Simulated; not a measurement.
# One crystal, many levels of theory: Al2InN3 (Cmc2_1)

Aim: the gap of Al2InN3 (Cmc2_1) at several levels of theory on one structure, with the time that each takes.

Calculated with an electronic-structure code; density functionals, hybrids and G0W0, plane waves, PAW.

## (1) Starting point

Symmetry: Cmc2_1, No. 36, orthorhombic system. Conventional cell: a = 9.760 Å, b = 5.611 Å, c = 5.199 Å, α = 90.00°, β = 90.00°, γ = 90.00°. Nearest to Al lie 4 N at 1.89 to 1.90 Å. In has 4 N at 2.16 to 2.19 Å nearest. Nearest to N lie 3 Al at 1.89 to 1.90 Å and 1 In at 2.16 Å. N has 2 Al at 1.89 Å and 2 In at 2.17 to 2.19 Å nearest. Farther neighbours and most contacts between anions are not listed.

The cell and positions are those that the Materials Project relaxed with its own functionals (PBE, PBE+U or r2SCAN), kept fixed.

The logs state that the PAW files were generated under PBE.

## (2) PBE on the 6×6×4 mesh

Levels along a band path and on the mesh show where this functional puts the band edges.

This step: DFT, PBE, plane waves, PAW; PAW set soft_1.

File input.yaml:

```yaml
crystal:
  lattice:
    - [4.8800190524, -2.8055151375, 0.0]
    - [4.8800190524, 2.8055151375, 0.0]
    - [0.0, 0.0, 5.1994618]
  atoms:
    - { symbol: Al, position: [0.00854286, 0.33490025, 0.99162672] }
    - { symbol: Al, position: [0.66509975, 0.99145714, 0.99162672] }
    - { symbol: Al, position: [0.99145714, 0.66509975, 0.49162672] }
    - { symbol: Al, position: [0.33490025, 0.00854286, 0.49162672] }
    - { symbol: In, position: [0.32191553, 0.67808447, 0.98638376] }
    - { symbol: In, position: [0.67808447, 0.32191553, 0.48638376] }
    - { symbol: "N", position: [0.03698256, 0.33358057, 0.35579997] }
    - { symbol: "N", position: [0.66641943, 0.96301744, 0.35579997] }
    - { symbol: "N", position: [0.96301744, 0.66641943, 0.85579997] }
    - { symbol: "N", position: [0.33358057, 0.03698256, 0.85579997] }
    - { symbol: "N", position: [0.29809134, 0.70190866, 0.40676283] }
    - { symbol: "N", position: [0.70190866, 0.29809134, 0.90676283] }
kpoints:
  mp_grid: { grid: [6, 6, 4] }
  band_path:
    path:
      - [[0.0, 0.0, 0.0], [0.5, 0.5, 0.0], [0.33262704, 0.66737296, 0.0]]
      - [[-0.33262704, 0.33262704, 0.0], [0.0, 0.0, 0.0], [0.0, 0.0, 0.5], [-0.33262704, 0.33262704, 0.5]]
      - [[0.33262704, 0.66737296, 0.5], [0.5, 0.5, 0.5], [0.5, 0.5, 0.0]]
      - [[0.0, 0.0, 0.0], [0.0, 0.5, 0.0], [0.0, 0.5, 0.5], [0.0, 0.0, 0.5], [0.5, 0.5, 0.5]]
    npoints: 10
hamiltonian:
  xc: pbe
  pseudopotentials: { kind: paw, paw: { folder: soft_1 } }
scf:
  occupations: { method: fermi_dirac, width: 0.02 }
  n_extra_bands: 8
output:
  eigenvalues: true
  forces: true
  stress: true
  write_density: true
  write_potential: true
  elf: true
  volumetric_format: npy
```

Started as:

```sh
$ dft run input.yaml --threads 2 --pin off --max-ram 92160MiB --backend cuda --events-out ev --progress --plain --runs-dir out --devices 1 --max-vram 13GiB
```

Numbers of over 12 decimals in the logs are rounded to 6 here.

Output:

```text
scf.n_extra_bands = 8 over 34 filled bands (N_el = 68.0): the run solves 42 bands
GPUs: using 1 of 1 available (devices: 1).
Engine: dft, x86_64-unknown-linux-gnu
Pseudopotentials: kind: paw
Pseudopotential: Al, paw, valence charge 3, recommended cutoff 420 eV (normal), soft_1/Al.paw
Pseudopotential: In, paw, valence charge 13, recommended cutoff 420 eV (normal), soft_1/In.paw
Pseudopotential: N, paw, valence charge 5, recommended cutoff 420 eV (normal), soft_1/N.paw
Functional definition: PBE
  parameter kappa = 0.804
  parameter beta = 0.066725
  exchange = pbe_x(kappa = kappa, mu = beta*pi^2/3)
  correlation = pbe_c(beta = beta)
device memory: the entry about to start is reckoned to put 3.9 GiB on a device that reports 35.2 GiB free (of which the cap on the GPU budget leaves the run 13.0 GiB)
GPU FFT provider: cuFFT
GPU libraries: cuBLAS 13.8.2, cuFFT 12.4.0, cuSOLVER 12.3.4
Crystal: 12 atoms, lattice volume = 142.371 Å³
Basis set: ecut = 420 eV, 2793 PW (Γ), exchange–correlation on 80×80×72 points (8 copies of the dense FFT grid, shifted against one another)
Bands: 42, of which v1, the nominal top of the filled ones, is band 34 counted from 1 (33 counted from 0)
Symmetry: 4 space group operations
Space group: Cmc21 (ITA 36), of the structure as read, at distance tolerance 5.2e-5 Å
k-points: 39 of 144 (time reversal used)
Non-local potential: Al, projectors of the file, l = 0: 2, l = 1: 2, l = 2: 1
Non-local potential: In, projectors of the file, l = 0: 2, l = 1: 2, l = 2: 2, l = 3: 1
Non-local potential: N, projectors of the file, l = 0: 2, l = 1: 2, l = 2: 1
PAW form: soft (Blöchl's): semilocal exchange-correlation on the pseudo side does not see the compensation charge
PAW one-centre angular grid: Al, 110 points (default); XC on 64 Gauss nodes
PAW one-centre angular grid: In, 590 points (default); XC on 64 Gauss nodes
PAW one-centre angular grid: N, 110 points (default); XC on 64 Gauss nodes
Initial density: superposition of atomic densities (chi_scale 0.1, normalization cell, long waves kept (reshape's long-wave potential 0.07 eV rms))
Initial wavefunctions: pseudopotential atomic-orbital guess
GPU buffer pool allocated for 57600 grid points (all kernels)
GPU transforms: local potential and band sums: pruned to the plane-wave sphere, on 40×40×36
Functional: x = pbe(κ = 0.804, μ = 0.219515), c = pbe(β = 0.066725)
SCF iter   1: F=—  HF=-15666.433904 eV  |F-HF|=—  |Δ(HF+E_count)|=         —  Δρ=1.13e-1  dr2=2.20e1  ethr=3.10e-3  ⟨swp⟩=7.4  Hψ=6898  notcnv=0
preconditioner: auto → Resta (q_TF=auto, 2.412 Å⁻¹)  ε∞=4.3  [insulator: Δε(μ)=3.270 eV  Ē_g=14.068 eV  σ=0.020 eV  W_gap=1.00  n_scr=26 (ndim 8)  ℏωp=25.7 eV  f_vac=0.000  D(μ)=0.00/eV (n_scr^D=0)  ε∞_Penn≈4.3]
SCF iter   2: F=—  HF=-15660.547983 eV  |F-HF|=—  |Δ(HF+E_count)|=    5.89e0  Δρ=4.27e-2  dr2=1.56e0  ethr=3.10e-3  ⟨swp⟩=3.2  Hψ=3756  notcnv=0  defer=78
SCF iter   3: F=—  HF=-15660.269135 eV  |F-HF|=—  |Δ(HF+E_count)|=   2.79e-1  Δρ=2.08e-2  dr2=4.17e-1  ethr=2.29e-3  ⟨swp⟩=2.0  Hψ=2157  notcnv=0  defer=78
SCF iter   4: F=—  HF=-15660.227934 eV  |F-HF|=—  |Δ(HF+E_count)|=   4.12e-2  Δρ=2.35e-3  dr2=8.59e-3  ethr=6.13e-4  ⟨swp⟩=2.0  Hψ=1794  notcnv=0  defer=78
SCF iter   5: F=—  HF=-15660.231797 eV  |F-HF|=—  |Δ(HF+E_count)|=   3.86e-3  Δρ=1.36e-3  dr2=2.46e-3  ethr=1.26e-5  ⟨swp⟩=2.1  Hψ=3069  notcnv=0  defer=78
SCF iter   6: F=—  HF=-15660.232536 eV  |F-HF|=—  |Δ(HF+E_count)|=   7.39e-4  Δρ=6.89e-4  dr2=6.93e-4  ethr=3.62e-6  ⟨swp⟩=2.0  Hψ=2983  notcnv=0  defer=78
SCF iter   7: F=—  HF=-15660.232445 eV  |F-HF|=—  |Δ(HF+E_count)|=   9.08e-5  Δρ=1.24e-4  dr2=2.40e-5  ethr=1.02e-6  ⟨swp⟩=2.0  Hψ=2192  notcnv=0  defer=78
SCF iter   8: F=—  HF=-15660.232466 eV  |F-HF|=—  |Δ(HF+E_count)|=   2.05e-5  Δρ=2.66e-5  dr2=1.03e-6  ethr=3.53e-8  ⟨swp⟩=2.2  Hψ=2695  notcnv=0  defer=78
SCF iter   9: F=-15660.232467 eV  HF=-15660.232466 eV  |F-HF|=1.01e-8  |Δ(HF+E_count)|=   6.60e-7  Δρ=3.14e-6  dr2=1.16e-8  ethr=1.47e-10  ⟨swp⟩=16.3  Hψ=12903  notcnv=0
SCF 1 converged in 9 iterations: F = -15660.232467 eV  dr2 = 1.16e-8
[...]
device memory: the entry about to start is reckoned to put 1.8 GiB on a device that reports 35.2 GiB free (of which the cap on the GPU budget leaves the run 13.0 GiB)
NSCF: frozen V_eff on 114 k-points
SCF converged after 9 iterations
Free energy (F): -15660.232467 eV
Harris-Foulkes:  -15660.232466 eV  (|F-HF|=1.01e-8)
Internal energy: -15660.232467 eV  (E = F + TS)
E sigma→0 (E₀):  -15660.232467 eV
Fermi energy:    9.395537 eV
--- Per-component energies (eV) ---
  E_band       = 61.711663
  E_kinetic    = 1321.325457
  E_local      = -3472.801301  (includes V_loc(G=0)·N_el)
  E_nonlocal   = 905.673609
  E_hartree    = 1380.437440
  E_xc         = -798.736836
  E_vxc        = -754.978276  (∫ρ·V_xc dr)
  E_paw        = -11071.245134  (= ΣΔE_a)
  E_vpaw       = -698.388697  (= ΣTr[D̂ρ^β])
  E_aug_tail   = 0.005281  (compensation charges beyond the density's cutoff)
  E_ewald      = -3924.890984
  E_smearing   = -0.000000  (= −TS)
  E_closure    = -0.000000  (closes the sum)
  Σ components = -15660.232467   (vs F -15660.232467, Δ=0.00e0)
--- Forces (eV/Å), atoms counted from 1 ---
  atom   1  Al    -0.00134153     0.00785701     0.00304652
  atom   2  Al     0.00134153     0.00785701     0.00304652
  atom   3  Al     0.00134153    -0.00785701     0.00304652
  atom   4  Al    -0.00134153    -0.00785701     0.00304652
  atom   5  In     0.00000000     0.00559878     0.00671183
  atom   6  In     0.00000000    -0.00559878     0.00671183
  atom   7  N     -0.00080549     0.00547545    -0.00147551
  atom   8  N      0.00080549     0.00547545    -0.00147551
  atom   9  N      0.00080549    -0.00547545    -0.00147551
  atom  10  N     -0.00080549    -0.00547545    -0.00147551
  atom  11  N      0.00000000    -0.01129131    -0.00987405
  atom  12  N      0.00000000     0.01129131    -0.00987405
  max |Σ_I F_I| component: 4.04e-5 eV/Å
--- Stress (GPa, compression-positive) ---
        4.300285       0.000000       0.000000
        0.000000       4.335564       0.000000
        0.000000       0.000000       4.490232
  P = ⅓ Tr σ = 4.3754 GPa (43.754 kbar)
--- Band table (eV; the first three rows and the last of 39) ---
  k-point 0: bands = [... 30 lower, 7.6265, 8.1739, 8.1811, 8.2460, 10.5384, 12.7805, 13.5116, 13.8779, ... 4 higher]
  k-point 1: bands = [... 30 lower, 7.6928, 7.8019, 8.0637, 8.1100, 11.4284, 12.9158, 14.1790, 14.3991, ... 4 higher]
  k-point 2: bands = [... 30 lower, 7.8501, 7.8501, 8.1149, 8.1149, 12.6473, 12.6473, 15.0665, 15.0665, ... 4 higher]
  k-point 38: bands = [... 30 lower, 7.3306, 7.3306, 7.6331, 7.6331, 12.9714, 12.9714, 13.9124, 13.9124, ... 4 higher]
```

The job ended after 7.1 s (1 × NVIDIA H100 80GB HBM3 (shared by 6 runs) with 2 threads of AMD EPYC 7R13 (Zen 3), shared host; peak memory 1 GiB; 8.4 s of CPU time).

This step gave:

* pressure: 4.375 GPa
* filled bands: 34
* gap: 2.292 eV
* valence top at: Γ
* conduction bottom at: Γ
* least direct gap: 2.292 eV

Over mesh and path the gap is 2.292 eV, direct, at k = Γ. The pressure in this cell is 4 GPa; the cell is kept.

## (3) PBE+SOC on the 6×6×4 mesh

This run has two-component orbitals with spin-orbit coupling.

This step: DFT, PBE with spin-orbit coupling, plane waves, PAW; PAW set soft_1.

Edit input.yaml of step 2 so:

```diff
@@ -22,13 +22,20 @@
     path:
-      - [[0.0, 0.0, 0.0], [0.5, 0.5, 0.0], [0.33262704, 0.66737296, 0.0]]
-      - [[-0.33262704, 0.33262704, 0.0], [0.0, 0.0, 0.0], [0.0, 0.0, 0.5], [-0.33262704, 0.33262704, 0.5]]
-      - [[0.33262704, 0.66737296, 0.5], [0.5, 0.5, 0.5], [0.5, 0.5, 0.0]]
-      - [[0.0, 0.0, 0.0], [0.0, 0.5, 0.0], [0.0, 0.5, 0.5], [0.0, 0.0, 0.5], [0.5, 0.5, 0.5]]
-    npoints: 10
+      - [0.0, 0.0, 0.0]
+      - [0.5, 0.5, 0.0]
+      - [0.33262704, 0.66737296, 0.0]
+      - [-0.33262704, 0.33262704, 0.0]
+      - [0.0, 0.0, 0.5]
+      - [-0.33262704, 0.33262704, 0.5]
+      - [0.33262704, 0.66737296, 0.5]
+      - [0.5, 0.5, 0.5]
+    npoints: 1
 hamiltonian:
   xc: pbe
-  pseudopotentials: { kind: paw, paw: { folder: soft_1 } }
+  pseudopotentials: { kind: paw_fr, paw: { folder: soft_1 } }
 scf:
-  occupations: { method: fermi_dirac, width: 0.02 }
-  n_extra_bands: 8
+  occupations: { method: fixed }
+  n_extra_bands: 16
+magnetization:
+  noncollinear: true
+  spin_orbit: true
 output:
@@ -37,5 +44 @@
   stress: true
-  write_density: true
-  write_potential: true
-  elf: true
-  volumetric_format: npy
```

Output:

```text
[...]
GPUs: using 1 of 1 available (devices: 1).
[...]
non-collinear run that drives no moment, with spin-orbit: no starting moment large enough to seed its density (crystal.atoms[].spin), no starting occupations that ask for one, no magnetisation constraint and no magnetic field, so the semilocal B_xc is pinned to zero
[...]
GPU FFT provider: cuFFT
GPU libraries: cuBLAS 13.8.2, cuFFT 12.4.0, cuSOLVER 12.3.4
Crystal: 12 atoms, lattice volume = 142.371 Å³
Basis set: ecut = 420 eV, 2793 PW (Γ), exchange–correlation on 80×80×72 points (8 copies of the dense FFT grid, shifted against one another)
Bands: 84, of which v1, the nominal top of the filled ones, is band 68 counted from 1 (67 counted from 0)
Symmetry: 4 space group operations + 4 with time reversal
[...]
k-points: 39 of 144 (time reversal used)
[...]
atom   8  N      0.00476063     0.00751292    -0.00038043
  atom   9  N      0.00476063    -0.00751292    -0.00038043
  atom  10  N     -0.00476063    -0.00751292    -0.00038043
  atom  11  N      0.00000000    -0.01605977    -0.01433256
  atom  12  N      0.00000000     0.01605977    -0.01433256
  max |Σ_I F_I| component: 5.89e-5 eV/Å
--- Stress (GPa, compression-positive) ---
        4.251504       0.000000       0.000000
        0.000000       4.288096       0.000000
        0.000000       0.000000       4.459747
  P = ⅓ Tr σ = 4.3331 GPa (43.331 kbar)
--- Band table (eV; the first three rows and the last of 39) ---
  k-point 0: bands = [... 64 lower, 8.1816, 8.1816, 8.2461, 8.2461, 10.5385, 10.5385, 12.7815, 12.7815, ... 12 higher]
  k-point 1: bands = [... 64 lower, 8.0616, 8.0616, 8.1093, 8.1093, 11.4280, 11.4280, 12.9162, 12.9162, ... 12 higher]
  k-point 2: bands = [... 64 lower, 8.1141, 8.1141, 8.1141, 8.1141, 12.6469, 12.6469, 12.6469, 12.6469, ... 12 higher]
  k-point 38: bands = [... 64 lower, 7.6340, 7.6340, 7.6340, 7.6340, 12.9691, 12.9691, 12.9691, 12.9691, ... 12 higher]
[key lines of the parts left out:]
SCF converged after 9 iterations
Magnetization: |M| = 0.0000 μB,  M = (+0.0000, +0.0000, +0.0000) μB
Free energy (F): -15664.077464 eV
Fermi energy:    8.246104 eV
```

Run time: 9.1 s. Hardware: 1 × NVIDIA H100 80GB HBM3 (shared by 6 runs) with 2 threads; peak memory 1 GiB; 9.8 s of CPU time.

Numbers from this step:

```
pressure             : 4.333 GPa
gap                  : 2.292 eV
valence top at       : Γ
conduction bottom at : Γ
least direct gap     : 2.292 eV
```

Over mesh and listed points the gap is 2.292 eV, direct, at k = Γ. The pressure in this cell is 4 GPa; the cell is kept. PBE+SOC against PBE: 2.292 − 2.292 = +0.000 eV, with the same mesh, set of files (read in its fully relativistic form for the spin-orbit run) and cutoff, and both edges at the same k points. The spin-orbit run sees mesh and listed points alone, so its gap is an upper bound: the coupling can move an edge off these points, the more so as this crystal has no centre of inversion, and the change over the zone, its sign included where it is small, is not known.

## (4) r2SCAN on the 6×6×4 mesh

r2SCAN is a meta-GGA: it depends on the kinetic-energy density as well as on the density and its gradient.

This step: DFT, r2SCAN, plane waves, PAW; PAW set soft_1.

Edit input.yaml of step 3 so:

```diff
@@ -32,10 +32,7 @@
 hamiltonian:
-  xc: pbe
-  pseudopotentials: { kind: paw_fr, paw: { folder: soft_1 } }
+  xc: r2scan
+  pseudopotentials: { kind: paw, paw: { folder: soft_1 } }
 scf:
   occupations: { method: fixed }
-  n_extra_bands: 16
-magnetization:
-  noncollinear: true
-  spin_orbit: true
+  n_extra_bands: 8
 output:
```

Output:

```text
[...]
GPUs: using 1 of 1 available (devices: 1).
[...]
GPU FFT provider: cuFFT
GPU libraries: cuBLAS 13.8.2, cuFFT 12.4.0, cuSOLVER 12.3.4
Crystal: 12 atoms, lattice volume = 142.371 Å³
Basis set: ecut = 500 eV, 3589 PW (Γ), exchange–correlation on 180×180×160 points (64 copies of the dense FFT grid, shifted against one another)
[...]
k-point 0: bands = [... 30 lower, 7.3622, 7.9163, 7.9300, 7.9918, 10.7298, 13.0937, 13.8071, 14.1837, ... 4 higher]
  k-point 1: bands = [... 30 lower, 7.4331, 7.5517, 7.8045, 7.8550, 11.6204, 13.2275, 14.4929, 14.7229, ... 4 higher]
  k-point 2: bands = [... 30 lower, 7.5909, 7.5909, 7.8783, 7.8783, 12.9092, 12.9092, 15.4430, 15.4430, ... 4 higher]
  k-point 38: bands = [... 30 lower, 7.0859, 7.0859, 7.3930, 7.3930, 13.2622, 13.2622, 14.2424, 14.2424, ... 4 higher]
[key lines of the parts left out:]
SCF converged after 9 iterations
Free energy (F): -15707.624984 eV
Fermi energy:    7.991834 eV
P = ⅓ Tr σ = -0.0054 GPa (-0.054 kbar)
```

The job ended after 8.2 s (1 × NVIDIA H100 80GB HBM3 (shared by 6 runs) with 2 threads; peak memory 1.1 GiB).

Numbers from this step:

* pressure: -0.005423 GPa
* gap: 2.738 eV
* valence top at: Γ
* conduction bottom at: Γ
* least direct gap: 2.738 eV

Over mesh and listed points the gap is 2.738 eV, direct, at k = Γ. r2SCAN against PBE: 2.738 − 2.292 = +0.446 eV. The runs also differ in plane-wave cutoff (420 eV and 500 eV), so how much of this comes from the functional alone is not known.

## (5) HSE06 on the 6×6×4 mesh

HSE06 mixes in a quarter of exact exchange at short range.

This step: DFT, HSE06, plane waves, PAW; PAW set soft_1.

Edit input.yaml of step 4 so:

```diff
@@ -32,3 +32,3 @@
 hamiltonian:
-  xc: r2scan
+  xc: hse06
   pseudopotentials: { kind: paw, paw: { folder: soft_1 } }
@@ -39,3 +39 @@
   eigenvalues: true
-  forces: true
-  stress: true
```

Output:

```text
[...]
GPUs: using 1 of 1 available (devices: 1).
[...]
davidson cushion auto → on  (no smearing: the cushion is to keep the highest requested band from converging to the state above it; pin scf.eigensolver.cushion to override)
[...]
GPU FFT provider: cuFFT
GPU libraries: cuBLAS 13.8.2, cuFFT 12.4.0, cuSOLVER 12.3.4
Crystal: 12 atoms, lattice volume = 142.371 Å³
Basis set: ecut = 420 eV, 2793 PW (Γ)
[...]
Fermi energy:    7.378555 eV
[...]
--- Band table (eV; the first three rows and the last of 39) ---
  k-point 0: bands = [... 30 lower, 6.7165, 7.2939, 7.3194, 7.3786, 10.8772, 13.3218, 13.8569, 14.2495, ... 4 higher]
  k-point 1: bands = [... 30 lower, 6.7905, 6.9226, 7.1747, 7.2357, 11.7895, 13.4768, 14.5817, 14.8204, ... 4 higher]
  k-point 2: bands = [... 30 lower, 6.9532, 6.9532, 7.2906, 7.2906, 13.1541, 13.1541, 15.6033, 15.6033, ... 4 higher]
  k-point 38: bands = [... 30 lower, 6.4406, 6.4406, 6.7846, 6.7846, 13.4230, 13.4230, 14.4716, 14.4716, ... 4 higher]
[key lines of the parts left out:]
Free energy (F): -15669.741939 eV
```

Wall time 91 s (1 × NVIDIA H100 80GB HBM3 (shared by 6 runs) with 2 threads); peak memory 2.2 GiB; 2.4 min of CPU time.

Numbers from this step:

| Item | Value |
| --- | --- |
| gap | 3.499 eV |
| valence top at | Γ |
| conduction bottom at | Γ |
| least direct gap | 3.499 eV |
| exact-exchange fraction | 0.25 |

Over mesh and listed points the gap is 3.499 eV, direct, at k = Γ. HSE06 against PBE: 3.499 − 2.292 = +1.207 eV, with the same mesh, files and cutoff, and both edges at the same k points.

[end of part 1 of 2]

[Paths, hosts, dates, memory and timing lines, banners, echoed tables and standing remarks are left out of the program output.]

[Logs are printed without paths, hosts, clocks, repeated set-up lines and the standing remarks that a program may print on its own settings, such as how far it seeks lower states.]

[Runs of the session that timed out or met a known fault of the program may be left out.]

[Cells called generated may have been cut or substituted from an entry of the Crystallography Open Database or the Materials Project.]

[Hosts, paths, dates, database ids (printed as entryN), source tags and the programs' standing remarks are cut or masked in the printed files.]

[Where an RPA ε∞ is given, it is that of the G0W0 mesh and is not shown converged in it. Names of k-points follow the symmetry that the program found, which can be lower than the space group named. Band edges on a path are those of the sampled points; other points can move an edge, and change direct to indirect where valleys lie close.]

[Hybrid gaps are those of their k-mesh and are not shown converged in it.]
